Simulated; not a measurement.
## InBi (model cell, started as layered BN type), mode at Γ of 13.2i cm⁻¹, pattern of space group no. 164: energy from the parent against largest atomic shift, fitted and tested on a withheld row

System: InBi (model cell, started as layered BN type), mode at Γ of 13.2i cm⁻¹, pattern of space group no. 164, 2 In and 2 Bi in the cell. Cell as run: a = 5.130, b = 5.130, c = 6.145 Å, angles 90.0, 90.0, 120.0°, 4 atoms. From the study “InBi (model cell, started as layered BN type): following an unstable mode”.

Method: DFT LDA, scalar-relativistic, plane waves, PAW. Settings shared by all rows: cutoff 420 eV, Methfessel-Paxton occupations, smearing width 0.15 eV. How so shallow a well moves with the k mesh was not tested. Each path keeps the symmetry of its pattern, so a lower phase may lie along a pattern not tried. An optical mode within 15 cm⁻¹ of zero is at the mercy of small errors in the force constants, and even its sign is uncertain. Spin-orbit coupling is left out, which can matter for the heavy elements here. A phonon run warned that its eigensolver left some bands unconverged in a pass. The starting cell was built on a prototype and not taken from a measurement, so the phase need not exist.

Results; the value marked ? is withheld:

| largest atomic shift (Å) | energy from the parent (meV/atom) |
| --- | --- |
| 0 | 0.000 |
| 0.04 | -0.073 |
| 0.08 | -0.195 |
| 0.14 | -0.049 |
| 0.22 | ? |
| 0.32 | 7.295 |

Q: What energy from the parent should the row at largest atomic shift = 0.22 Å hold? Fit a suitable law to the other rows.

**Law.** Measured from the parent, where it is zero, the energy is expanded in even powers of the amplitude, as for a mode whose two signs are alike. In symbols, E = c2 u² + c4 u⁴ + c6 u⁶, with energy from the parent in meV/atom.

**Fit.** Least squares on 4 rows gives c2 = -46.1273, c4 = 2482.11 and c6 = -13046.3.

| largest atomic shift (Å) | computed | fit | computed − fit |
| --- | --- | --- | --- |
| 0.04 | -0.073 | -0.0675 | -0.0055 |
| 0.08 | -0.195 | -0.1970 | 0.0020 |
| 0.14 | -0.049 | -0.0488 | -0.0002 |
| 0.32 | 7.295 | 7.2950 | 0.0000 |

The quadratic term is negative, so the parent is unstable along this mode; the fit's minimum lies at u = 0.1 Å, 0.226 meV/atom down.

**Prediction.** At largest atomic shift = 0.22 Å the law predicts 2.1027 meV/atom. The computed value is 1.728 meV/atom, 0.3747 below the prediction (17.8 % of it). The row lies between fitted rows, so this is an interpolation.

So the prediction fails: the law follows the fitted rows but not this one.

Wall times in the study that this comes from, which may hold more runs than are used here (LDA, InBi, cutoff 420 eV), all on 4 threads of Arm Neoverse V2, shared host:

| run | atoms | k-mesh | q-mesh | runs | wall time |
| --- | --- | --- | --- | --- | --- |
| SCF | 4 | 6×6×4 | – | 1 | 2.1 s |
| cell relaxation | 4 | 9×9×6 | – | 1 | 26 s |
| cell relaxation | 4 | 10×10×6 | – | 1 | 16 s |
| DFPT phonons | 4 | 10×10×6 | – | 1 | 100 s |
| DFPT phonons | 4 | 10×10×6 | 2×2×1 | 1 | 3.6 min |
| SCF | 8 | 6×6×4 | – | 7 | 9.8 to 17 s each |
| cell relaxation | 8 | 6×6×4 | – | 1 | 4.2 min |
| cell relaxation | 2 | 10×10×8 | – | 1 | 16 s |
| DFPT phonons | 2 | 10×10×8 | – | 1 | 21 s |
| SCF | 4 | 10×10×6 | – | 7 | 3.2 to 4.3 s each |

[Hosts, paths, dates, database ids (printed as entryN), source tags and the programs' standing remarks are cut or masked in the printed files.]
